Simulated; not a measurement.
# Calculated records

**MoSi2P4 monolayer in a perpendicular field**

The cell holds 7 atoms: 4 P, 2 Si and 1 Mo. Its edges and angles: a = 3.415 Å, b = 3.415 Å, c = 27.426 Å, α = 90.0°, β = 90.0°, γ = 120.0°. Vacuum lies along c.

```xyz
7
Lattice="3.4153 0.0000 0.0000 -1.7076 2.9577 0.0000 0.0000 0.0000 27.4261" Properties=species:S:1:pos:R:3
P     0.0000    0.0000    9.0000
Si    0.0000    1.9718   10.0447
P     0.0000    1.9718   12.2809
Mo    0.0000    0.0000   13.7131
P     0.0000    1.9718   15.1452
Si    0.0000    1.9718   17.3815
P     0.0000    0.0000   18.4261
```

- method: plane-wave DFT, PBE-D3(BJ), built-in PAW (and 1 further level or step)
- program: unnamed code
- settings of one run: cutoff 420 eV, 18×18×1 k-mesh, smearing width 0.02585 eV, 1 layers, stack MoSi2P4 monolayer
- cost: 4 runs, 2.1 min in all on 2 threads of Intel Xeon Platinum 8559C (Emerald Rapids), shared host (the runs of this entry)
- notes: The program’s warnings: xc potential rough in thin density. Semilocal functionals give gaps that are too small, and excitons are not included. Spin-orbit coupling is left out, which matters for the bands of elements this heavy. The outer anions sit over the metal atoms, one of several polytypes of such layers and not the lowest for every compound.
- gap without field: 0.989 eV
- ionisation energy, upper face: 5.43 eV
- electron affinity, upper face: 4.44 eV
- equivalent conductor thickness, atoms held: 11.3 Å

The induced dipole equals that of a perfect conductor 11.27 Å thick, while the outer atoms lie 9.43 Å apart; an out-of-plane ε follows only once a thickness t is chosen, by 1 − 1/ε = 11.27 Å / t. The gap stays within 0.01 eV of 0.99 eV over the fields run, up to 0.1 V/Å in size.

[Logs are printed without paths, hosts, clocks, repeated set-up lines and the standing remarks that a program may print on its own settings, such as how far it seeks lower states.]

[Hosts, paths, dates, database ids (printed as entryN), source tags and the programs' standing remarks are cut or masked in the printed files.]

[Maps of the electrostatic potential energy from the program leave out the sawtooth potential of an applied field or a dipole correction, so their vacuum need not be flat; planar profiles and work functions include it.]
